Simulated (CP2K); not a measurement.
# Core excitations of 2-fluoropyridine

Where do the core excitations of 2-fluoropyridine lie (C K edge), and which settings decide that?

Method: linear-response TDDFT with core-valence separation, all-electron GAPW, in CP2K 2026.2.

## 1. The structure

Bond lengths: F1–C2 1.341 Å, C2–C3 1.385 Å, C3–C4 1.391 Å, C4–C5 1.391 Å, C5–C6 1.387 Å, C2–N7 1.349 Å, C6–N7 1.350 Å, C3–H8 1.083 Å, C4–H9 1.086 Å, C5–H10 1.085 Å, C6–H11 1.087 Å. Angles: F1–C2–C3 118.4°, F1–C2–N7 117.5°, C3–C2–N7 124.1°, C2–C3–C4 118.3°, C2–C3–H8 120.1°, C4–C3–H8 121.7°, C3–C4–C5 119.1°, C3–C4–H9 120.4°, C5–C4–H9 120.5°, C4–C5–C6 118.3°, C4–C5–H10 121.1°, C6–C5–H10 120.6°, C5–C6–N7 123.9°, C5–C6–H11 121.0°.

## 2. Geometry

The start structure is a rough guess, built from the bonding pattern.

The input, run.inp:

```
&GLOBAL
  PROJECT mol
  RUN_TYPE GEO_OPT
  PRINT_LEVEL LOW
  PREFERRED_DIAG_LIBRARY SCALAPACK
&END GLOBAL
&MOTION
  &GEO_OPT
    OPTIMIZER BFGS
    MAX_ITER 60
    MAX_FORCE 6.0E-4
    MAX_DR 6.0E-3
    RMS_DR 3.0E-3
  &END GEO_OPT
&END MOTION
&FORCE_EVAL
  &DFT
    BASIS_SET_FILE_NAME BASIS_MOLOPT_UZH
    POTENTIAL_FILE_NAME POTENTIAL_UZH
    CHARGE 0
    &MGRID
      CUTOFF 320
      REL_CUTOFF 40
    &END MGRID
    &SCF
      EPS_SCF 1.0E-6
      MAX_SCF 60
    &END SCF
    &XC
      &XC_FUNCTIONAL PBE
      &END XC_FUNCTIONAL
    &END XC
  &END DFT
  &SUBSYS
    &CELL
      ABC 12 12 12
      PERIODIC XYZ
    &END CELL
    &TOPOLOGY
      &CENTER_COORDINATES
      &END CENTER_COORDINATES
    &END TOPOLOGY
    &COORD
      F     2.627300   -0.873200   -0.080600
      C     1.328500   -0.542300   -0.045400
      C     0.992600    0.799500    0.021900
      C    -0.355500    1.139900    0.058200
      C    -1.309600    0.128100    0.026000
      C    -0.872600   -1.186600   -0.041600
      N     0.428000   -1.546300   -0.078200
      H     1.770200    1.552700    0.044900
      H    -0.658600    2.181600    0.111100
      H    -2.369600    0.356900    0.052800
      H    -1.580800   -2.010200   -0.069000
    &END COORD
    &KIND F
      BASIS_SET TZV2P-MOLOPT-PBE-GTH-q7
      POTENTIAL GTH-PBE-q7
    &END KIND
    &KIND C
      BASIS_SET TZV2P-MOLOPT-PBE-GTH-q4
      POTENTIAL GTH-PBE-q4
    &END KIND
    &KIND N
      BASIS_SET TZV2P-MOLOPT-PBE-GTH-q5
      POTENTIAL GTH-PBE-q5
    &END KIND
    &KIND H
      BASIS_SET TZV2P-MOLOPT-PBE-GTH-q1
      POTENTIAL GTH-PBE-q1
    &END KIND
  &END SUBSYS
&END FORCE_EVAL
```

On the command line:

```console
$ OMP_NUM_THREADS=2 cp2k.psmp -i run.inp -o run.out
```

Numbers of over 12 decimals in the logs are rounded to 6 here.

Log:

```text
 [... set-up and first SCF ...]
    18 DIIS/Diag.  0.57E-06    0.9     0.00000099       -64.9931153610 -4.68E-12
  *** SCF run converged in    18 steps ***
  Electronic density on regular grids:        -36.0000009422       -0.0000009422
  Core density on regular grids:               35.9999999978       -0.0000000022
  Total charge density on r-space grids:       -0.0000009444
  Total charge density g-space grids:          -0.0000009444
  Overlap energy of the core charge distribution:               2.63325e-06
[...]
Total charge density on r-space grids:       -0.0000008201
  Total charge density g-space grids:          -0.0000008201
  Overlap energy of the core charge distribution:               2.37782e-06
  Self energy of the core charge distribution:               -161.484587
  Core Hamiltonian energy:                                     48.150384
  Hartree energy:                                              65.611570
  Exchange-correlation energy:                                -17.272160
  Total energy:                                               -64.994791
 ENERGY| Total FORCE_EVAL ( QS ) energy [hartree]            -64.994791
```

Run time: 2.2 min. Hardware: 2 threads of Arm Neoverse V1, shared host; peak memory 0.99 GiB; 4.2 min of CPU time.

The optimisation converged. Bond lengths (Å): F1–C2 1.364, C2–C3 1.397, C2–N7 1.318, C3–C4 1.393, C4–C5 1.400, C5–C6 1.394, C6–N7 1.351, C–H 1.088 to 1.092.

## 3. C K edge, PBEh(45%), aug-cc-pVDZ

One atom of each bonding pattern is excited: C2 (bonded to C, F and N), C3 (bonded to 2 C and H), C4 (bonded to 2 C and H), C5 (bonded to 2 C and H) and C6 (bonded to C, N and H).

The input, run.inp:

```
&GLOBAL
  PROJECT mol
  RUN_TYPE ENERGY
  PRINT_LEVEL LOW
  PREFERRED_DIAG_LIBRARY SCALAPACK
&END GLOBAL
&FORCE_EVAL
  &DFT
    BASIS_SET_FILE_NAME EMSL_BASIS_SETS
    POTENTIAL_FILE_NAME POTENTIAL
    AUTO_BASIS RI_XAS MEDIUM
    CHARGE 0
    &MGRID
      CUTOFF 300
      REL_CUTOFF 50
      NGRIDS 5
    &END MGRID
    &QS
      METHOD GAPW
    &END QS
    &POISSON
      PERIODIC NONE
      PSOLVER WAVELET
    &END POISSON
    &SCF
      SCF_GUESS ATOMIC
      EPS_SCF 1.0E-07
      MAX_SCF 60
    &END SCF
    &XC
      &XC_FUNCTIONAL
        &HYB_GGA_XC_PBEH
          _BETA 0.45
        &END HYB_GGA_XC_PBEH
      &END XC_FUNCTIONAL
      &HF
        FRACTION 0.45
        &MEMORY
          MAX_MEMORY 6000
        &END MEMORY
      &END HF
    &END XC
    &XAS_TDP
      &DONOR_STATES
        DEFINE_EXCITED BY_INDEX
        ATOM_LIST 2 3 4 5 6
        STATE_TYPES 1s 1s 1s 1s 1s
        N_SEARCH 7
        LOCALIZE
      &END DONOR_STATES
      TAMM_DANCOFF T
      N_EXCITED 30
      GRID C 150 200
      &KERNEL
        RI_REGION 3
        &XC_FUNCTIONAL
          &HYB_GGA_XC_PBEH
            _BETA 0.45
          &END HYB_GGA_XC_PBEH
        &END XC_FUNCTIONAL
        &EXACT_EXCHANGE
          FRACTION 0.45
        &END EXACT_EXCHANGE
      &END KERNEL
    &END XAS_TDP
    &LOCALIZE
    &END LOCALIZE
  &END DFT
  &SUBSYS
    &CELL
      ABC 13 13 13
      PERIODIC NONE
    &END CELL
    &TOPOLOGY
      &CENTER_COORDINATES
      &END CENTER_COORDINATES
    &END TOPOLOGY
    &COORD
      F     2.617517   -0.902338   -0.071638
      C     1.301478   -0.546226   -0.041227
      C     0.997923    0.815540    0.024724
      C    -0.353735    1.149844    0.057892
      C    -1.310117    0.128113    0.024271
      C    -0.868725   -1.192526   -0.044762
      N     0.436515   -1.539598   -0.078674
      H     1.790726    1.560462    0.047050
      H    -0.656317    2.195574    0.108723
      H    -2.375280    0.351251    0.049996
      H    -1.579985   -2.020097   -0.076354
    &END COORD
    &KIND F
      BASIS_SET aug-cc-pVDZ
      POTENTIAL ALL
    &END KIND
    &KIND C
      BASIS_SET aug-cc-pVDZ
      POTENTIAL ALL
    &END KIND
    &KIND N
      BASIS_SET aug-cc-pVDZ
      POTENTIAL ALL
    &END KIND
    &KIND H
      BASIS_SET aug-cc-pVDZ
      POTENTIAL ALL
    &END KIND
  &END SUBSYS
&END FORCE_EVAL
```

Log:

```text
[banner, memory and clock lines left out]
 [... set-up lines ...]
 [... banner ...]
 TOTAL NUMBERS AND MAXIMUM NUMBERS
  Total number of            - Atomic kinds:                                   4
                             - Atoms:                                         11
                             - Shell sets:                                    76
                             - Shells:                                        83
                             - Primitive Cartesian functions:                147
                             - Cartesian basis functions:                    211
                             - Spherical basis functions:                    197
  Maximum angular momentum of the orbital basis functions:                     2
 SCF PARAMETERS         Density guess:                                    ATOMIC
                        max_scf:                                              60
                        max_scf_history:                                       0
                        max_diis:                                              4
                        eps_scf:                                        1.00E-07
                        eps_scf_history:                                0.00E+00
                        eps_diis:                                       1.00E-01
                        eps_eigval:                                     1.00E-05
                        level_shift [a.u.]:                             0.000000
                        Mixing method:                           DIRECT_P_MIXING
                        No outer SCF
 Extrapolation method: initial_guess
 Number of electrons:                                                         50
 Number of occupied orbitals:                                                 25
 Number of molecular orbitals:                                                25
 Number of orbital functions:                                                197
 Number of independent orbital functions:                                    197
 SCF WAVEFUNCTION OPTIMIZATION
  Step     Update method      Time    Convergence         Total energy    Change
     1 P_Mix/Diag. 0.40E+00   18.1     1.34627705      -349.2611206453 -3.49E+02
     2 P_Mix/Diag. 0.40E+00    2.9     0.79443554      -348.2031159522  1.06E+00
     3 P_Mix/Diag. 0.40E+00    2.9     0.46788424      -347.7155560505  4.88E-01
     4 P_Mix/Diag. 0.40E+00    2.9     0.27712309      -347.4789275763  2.37E-01
     5 P_Mix/Diag. 0.40E+00    2.9     0.16945650      -347.3577204330  1.21E-01
     6 P_Mix/Diag. 0.40E+00    2.9     0.10603642      -347.2927049166  6.50E-02
     7 P_Mix/Diag. 0.40E+00    2.9     0.06633779      -347.2565656257  3.61E-02
     8 DIIS/Diag.  0.20E-02    2.9     0.07040088      -347.2359557073  2.06E-02
     9 DIIS/Diag.  0.19E-03    2.9     0.00019775      -347.2066739242  2.93E-02
    10 DIIS/Diag.  0.14E-03    2.9     0.00061836      -347.2066740056 -8.13E-08
    11 DIIS/Diag.  0.10E-03    2.9     0.00015447      -347.2066740472 -4.16E-08
    12 DIIS/Diag.  0.96E-05    2.9     0.00003096      -347.2066740716 -2.44E-08
    13 DIIS/Diag.  0.37E-05    2.9     0.00001139      -347.2066740718 -2.74E-10
    14 DIIS/Diag.  0.30E-05    2.9     0.00000192      -347.2066740719 -4.65E-11
    15 DIIS/Diag.  0.22E-05    2.9     0.00000164      -347.2066740719 -4.15E-12
    16 DIIS/Diag.  0.25E-06    2.9     0.00000039      -347.2066740719 -3.35E-12
    17 DIIS/Diag.  0.37E-06    2.9     0.00000018      -347.2066740719  1.14E-13
    18 DIIS/Diag.  0.60E-07    2.9     0.00000001      -347.2066740719 -3.98E-13
  *** SCF run converged in    18 steps ***
  Electronic density on regular grids:        -35.7465896304       14.2534103696
  Core density on regular grids:               50.0000000000       -0.0000000000
  Hard and soft densities (Lebedev):         -247.2501811180     -232.9967714726
  Total Rho_soft + Rho1_hard - Rho1_soft      -49.9999992758
  Total charge density (r-space):               0.0000007242
  Total Rho_soft + Rho0_soft (g-space):         0.0000005733
  Overlap energy of the core charge distribution:               9.39362e-06
  Self energy of the core charge distribution:               -303.568595
  Core Hamiltonian energy:                                    -47.063975
  Hartree energy:                                              98.181395
  Exchange-correlation energy:                                 -9.787844
  Hartree-Fock Exchange energy:                               -19.779586
  GAPW| Exc from hard and soft atomic rho1:                   -16.015610
  GAPW| local Eh = 1 center integrals:                        -49.172469
  Total energy:                                              -347.206674
  !===========================================================================!
  !                              XAS TDP                                      !
  !    Starting TDDFPT driven X-rays absorption spectroscopy calculations     !
  !===========================================================================!
  # Create and initialize the XAS_TDP environment
 LOCALIZE| The spread relative to a set of orbitals is computed
 LOCALIZE| Orbitals to be localized: Those with index between          1 and        7
 LOCALIZE| Spread defined by the Berry phase operator
[...]
[... set-up lines ...]
  XAS_TDP| Exact Exchange Kernel: Yes
  EXACT_EXCHANGE| Scale: 0.450
  EXACT_EXCHANGE| Potential : Coulomb
  EXACT_EXCHANGE| EPS_SCREENING: 1.0E-08
  XAS_TDP| Overlap matrix occupation:  1.00
  # Localizing core orbitals for better identification
    Spread Functional     sum_in -w_i ln(|z_in|^2)    sum_in w_i(1-|z_in|^2)
                          sum_in w_i(1-|z_in|^2)/n
    Initial Spread (Berry) :                 0.6245796499        0.6239326002
                                             0.0891332286
    Localization by iterative Jacobi rotation
    Localization  for spin   1 converged in      2 iterations
    Spread Functional     sum_in -w_i ln(|z_in|^2)    sum_in w_i(1-|z_in|^2)
                          sum_in w_i(1-|z_in|^2)/n
    Total Spread (Berry) :                   0.6048428094        0.6042412339
                                             0.0863201763
  # Diagonalize localized MOs wrt the KS matrix in the subspace of each excited
    atom for better donor state identification.
  # Assign the relevant subset of the    7  lowest energy MOs to excited atoms
                    Associated    Associated        Distance to   MO spread (Ang^2)
  Spin  MO index    atom index     atom kind    MO center (Ang)   -w_i ln(|z_ij|^2)
     1         3             2             C          1.349E-04           2.755E-02
     1         4             6             C          7.317E-05           2.756E-02
     1         5             4             C          7.893E-06           2.756E-02
     1         6             3             C          2.856E-05           2.757E-02
     1         7             5             C          1.201E-05           2.757E-02
  # Integrating the xc kernel on the atomic grids ...
      Excited atom, natoms in RI_REGION:
                 2                    8
                 3                    9
                 4                    9
                 5                    9
                 6                    8
  # Computing the RI 3-center Coulomb integrals ...
  # Computing the RI 3-center Exchange integrals for batch    1(/   3) of 2 atoms of kind: C
  # Start of calculations for donor state of type 1s for atom   4 of kind C
    The following localized MO(s) have been associated with the donor state(s)
    based on the overlap with the components of a minimal STO basis:
                                             Spin   MO index     overlap(sum)
                                                1          5          0.97987
    The next best overlap for spin 1 is 0.00000 for MO with index    1
    Mulliken population analysis retricted to the associated MO(s) yields:
                                                  Spin  MO index     charge
                                                     1         5      0.978
    Calculations done:
    First singlet XAS excitation energy (eV):                281.217428
  # Start of calculations for donor state of type 1s for atom   5 of kind C
    The following localized MO(s) have been associated with the donor state(s)
    based on the overlap with the components of a minimal STO basis:
                                             Spin   MO index     overlap(sum)
                                                1          7          0.98023
    The next best overlap for spin 1 is 0.00000 for MO with index    1
    Mulliken population analysis retricted to the associated MO(s) yields:
                                                  Spin  MO index     charge
                                                     1         7      0.979
    Calculations done:
    First singlet XAS excitation energy (eV):                281.627259
  # Computing the RI 3-center Exchange integrals for batch    2(/   3) of 1 atoms of kind: C
  # Start of calculations for donor state of type 1s for atom   6 of kind C
    The following localized MO(s) have been associated with the donor state(s)
    based on the overlap with the components of a minimal STO basis:
                                             Spin   MO index     overlap(sum)
                                                1          4          0.98594
    The next best overlap for spin 1 is 0.00000 for MO with index    1
    Mulliken population analysis retricted to the associated MO(s) yields:
                                                  Spin  MO index     charge
                                                     1         4      0.985
    Calculations done:
    First singlet XAS excitation energy (eV):                281.722797
  # Computing the RI 3-center Exchange integrals for batch    3(/   3) of 2 atoms of kind: C
  # Start of calculations for donor state of type 1s for atom   2 of kind C
    The following localized MO(s) have been associated with the donor state(s)
    based on the overlap with the components of a minimal STO basis:
                                             Spin   MO index     overlap(sum)
                                                1          3          0.99040
    The next best overlap for spin 1 is 0.00000 for MO with index    1
    Mulliken population analysis retricted to the associated MO(s) yields:
                                                  Spin  MO index     charge
                                                     1         3      0.990
    Calculations done:
    First singlet XAS excitation energy (eV):                283.898206
  # Start of calculations for donor state of type 1s for atom   3 of kind C
    The following localized MO(s) have been associated with the donor state(s)
    based on the overlap with the components of a minimal STO basis:
                                             Spin   MO index     overlap(sum)
                                                1          6          0.98234
    The next best overlap for spin 1 is 0.00000 for MO with index    1
    Mulliken population analysis retricted to the associated MO(s) yields:
                                                  Spin  MO index     charge
                                                     1         6      0.981
    Calculations done:
    First singlet XAS excitation energy (eV):                281.518015
  !===========================================================================!
  !     End of TDDFPT driven X-rays absorption spectroscopy calculations      !
  !===========================================================================!
 ENERGY| Total FORCE_EVAL ( QS ) energy [hartree]           -347.206674
```

Wall time 93 s (2 threads); peak memory 2.1 GiB; 2.8 min of CPU time.

197 basis functions. The leading line of an atom is its first one with 35 % of the strongest within 2.5 eV of its lowest line over the strength cut. The first lines with a strength over 0.0015, states within 0.01 eV together:

| atom | energy (eV) | states | strength, one atom |
| --- | --- | --- | --- |
| C2 (bonded to C, F and N) | 283.90 | 1 | 0.0645 |
|  | 287.48 | 1 | 0.0459 |
|  | 288.98 | 1 | 0.0041 |
|  | 289.76 | 1 | 0.0066 |
|  | 289.85 | 1 | 0.0019 |
|  | 290.24 | 1 | 0.0052 |
|  | 290.68 | 1 | 0.0029 |
| C3 (bonded to 2 C and H) | 281.52 | 1 | 0.0461 |
|  | 283.26 | 1 | 0.0022 |
|  | 284.70 | 1 | 0.0112 |
|  | 285.74 | 1 | 0.0044 |
|  | 286.29 | 1 | 0.0028 |
|  | 286.39 | 1 | 0.0046 |
|  | 287.40 | 1 | 0.0055 |
| C4 (bonded to 2 C and H) | 281.22 | 1 | 0.0559 |
|  | 284.83 | 1 | 0.0124 |
|  | 286.21 | 1 | 0.0028 |
|  | 286.65 | 1 | 0.0039 |
|  | 287.43 | 1 | 0.0026 |
|  | 287.74 | 1 | 0.0033 |
|  | 287.76 | 1 | 0.0034 |
| C5 (bonded to 2 C and H) | 281.63 | 1 | 0.0510 |
|  | 284.40 | 1 | 0.0116 |
|  | 285.78 | 1 | 0.0022 |
|  | 286.15 | 1 | 0.0038 |
|  | 286.87 | 1 | 0.0019 |
|  | 287.29 | 1 | 0.0044 |
|  | 287.31 | 1 | 0.0034 |
| C6 (bonded to C, N and H) | 281.72 | 1 | 0.0569 |
|  | 285.53 | 1 | 0.0116 |
|  | 286.47 | 1 | 0.0033 |
|  | 287.18 | 1 | 0.0036 |
|  | 287.79 | 1 | 0.0027 |
|  | 288.34 | 1 | 0.0078 |
|  | 288.53 | 2 | 0.0037 |

On this uncorrected scale the thresholds (GW2X ionisation energy less its shift, from the run below) lie at C2 289.5, C3 286.8, C4 287.1, C5 286.6 and C6 287.5 eV; lines above them are discretised continuum.

Broadened with Gaussians of full width 0.5 eV, alike atoms added (oscillator strength per eV; rows of zeros left out):

| E (eV) | sum | C2 | C3 | C4 |
| --- | --- | --- | --- | --- |
| 280.75 | 0.010 | 0.000 | 0.000 | 0.010 |
| 281.00 | 0.069 | 0.000 | 0.005 | 0.062 |
| 281.25 | 0.172 | 0.000 | 0.039 | 0.103 |
| 281.50 | 0.271 | 0.000 | 0.086 | 0.043 |
| 281.75 | 0.238 | 0.000 | 0.048 | 0.005 |
| 282.00 | 0.074 | 0.000 | 0.007 | 0.000 |
| 282.25 | 0.007 | 0.000 | 0.000 | 0.000 |
| 283.00 | 0.002 | 0.000 | 0.002 | 0.000 |
| 283.25 | 0.005 | 0.001 | 0.004 | 0.000 |
| 283.50 | 0.023 | 0.021 | 0.002 | 0.000 |
| 283.75 | 0.096 | 0.095 | 0.000 | 0.001 |
| 284.00 | 0.113 | 0.107 | 0.000 | 0.001 |
| 284.25 | 0.053 | 0.031 | 0.002 | 0.001 |
| 284.50 | 0.043 | 0.002 | 0.014 | 0.007 |
| 284.75 | 0.048 | 0.000 | 0.020 | 0.022 |
| 285.00 | 0.026 | 0.000 | 0.008 | 0.017 |
| 285.25 | 0.015 | 0.000 | 0.001 | 0.003 |
| 285.50 | 0.032 | 0.001 | 0.005 | 0.000 |
| 285.75 | 0.034 | 0.002 | 0.011 | 0.001 |
| 286.00 | 0.027 | 0.001 | 0.009 | 0.005 |
| 286.25 | 0.035 | 0.000 | 0.013 | 0.008 |
| 286.50 | 0.033 | 0.000 | 0.011 | 0.009 |
| 286.75 | 0.022 | 0.000 | 0.004 | 0.009 |
| 287.00 | 0.030 | 0.007 | 0.003 | 0.003 |
| 287.25 | 0.087 | 0.047 | 0.010 | 0.004 |
| 287.50 | 0.135 | 0.085 | 0.019 | 0.011 |
| 287.75 | 0.094 | 0.040 | 0.023 | 0.015 |
| 288.00 | 0.051 | 0.006 | 0.016 | 0.012 |
| 288.25 | 0.052 | 0.001 | 0.008 | 0.011 |
| 288.50 | 0.061 | 0.001 | 0.009 | 0.010 |
| 288.75 | 0.067 | 0.005 | 0.010 | 0.011 |
| 289.00 | 0.085 | 0.008 | 0.011 | 0.024 |
| 289.25 | 0.088 | 0.007 | 0.017 | 0.031 |
| 289.50 | 0.086 | 0.011 | 0.028 | 0.017 |
| 289.75 | 0.064 | 0.018 | 0.021 | 0.006 |
| 290.00 | 0.045 | 0.015 | 0.007 | 0.006 |
| 290.25 | 0.061 | 0.013 | 0.004 | 0.020 |
| 290.50 | 0.061 | 0.013 | 0.005 | 0.027 |
| 290.75 | 0.051 | 0.014 | 0.006 | 0.014 |
| 291.00 | 0.071 | 0.010 | 0.009 | 0.015 |

(Continued in part 2 of 3.)

[Banner, clock and machine lines of the logs are left out without a mark of their own.]

[Logs are printed without paths, hosts, clocks, repeated set-up lines and the standing remarks that a program may print on its own settings, such as how far it seeks lower states.]

[Hosts, paths, dates, database ids (printed as entryN), source tags and the programs' standing remarks are cut or masked in the printed files.]
